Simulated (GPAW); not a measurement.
An input for GPAW 26.7.0 (TiO2 (2H monolayer)):

```python
import json
import numpy as np
from gpaw.mpi import world
from gpaw.response.g0w0 import G0W0

gw = G0W0('full.gpw',
    filename='gw',
    kpts=[0, 9, 23, 32],
    bands=(10, 14),
    ecut=24,
    nbands=26,
    truncation='2D',
    integrate_gamma='sphere',
    q0_correction=True,
    frequencies={'type': 'nonlinear', 'domega0': 0.15, 'omega2': 15.0},
    eta=0.1,
    nblocksmax=True)
gw.calculate()
res = {mode: {k: v for k, v in r.items() if k != 'sigma_eskwn'}
       for mode, r in gw.all_results.items()}

if world.rank == 0:
    with open('result.json', 'w') as f:
        json.dump(res, f, default=lambda x: x.tolist())
```

```sh
mpirun -n 4 gpaw python run.py
```

The stored states that it reads are on a 18×18×1 mesh. The cell holds 3 atoms: 1 Ti and 2 O. Cell: a = 2.879 Å, b = 2.879 Å, c = 13.800 Å, α = 90.0°, β = 90.0°, γ = 120.0°. Vacuum lies along c.

Q: How long will it take on 4 MPI ranks of Arm Neoverse V2, shared host, and how much memory?

It took 5.4 min; on shared hardware allow 2.7 min to 11 min. Peak host memory was 3.0 GiB.

The screening grows as filled bands × empty bands × pairs of k points, times the square of the screening basis for the matrix.

[Paths, hosts, dates, memory and timing lines, banners, echoed tables and standing remarks are left out of the program output.]

[Logs are printed without paths, hosts, clocks, repeated set-up lines and the standing remarks that a program may print on its own settings, such as how far it seeks lower states.]

[Runs of the session that timed out or met a known fault of the program may be left out.]

[Hosts, paths, dates, database ids (printed as entryN), source tags and the programs' standing remarks are cut or masked in the printed files.]
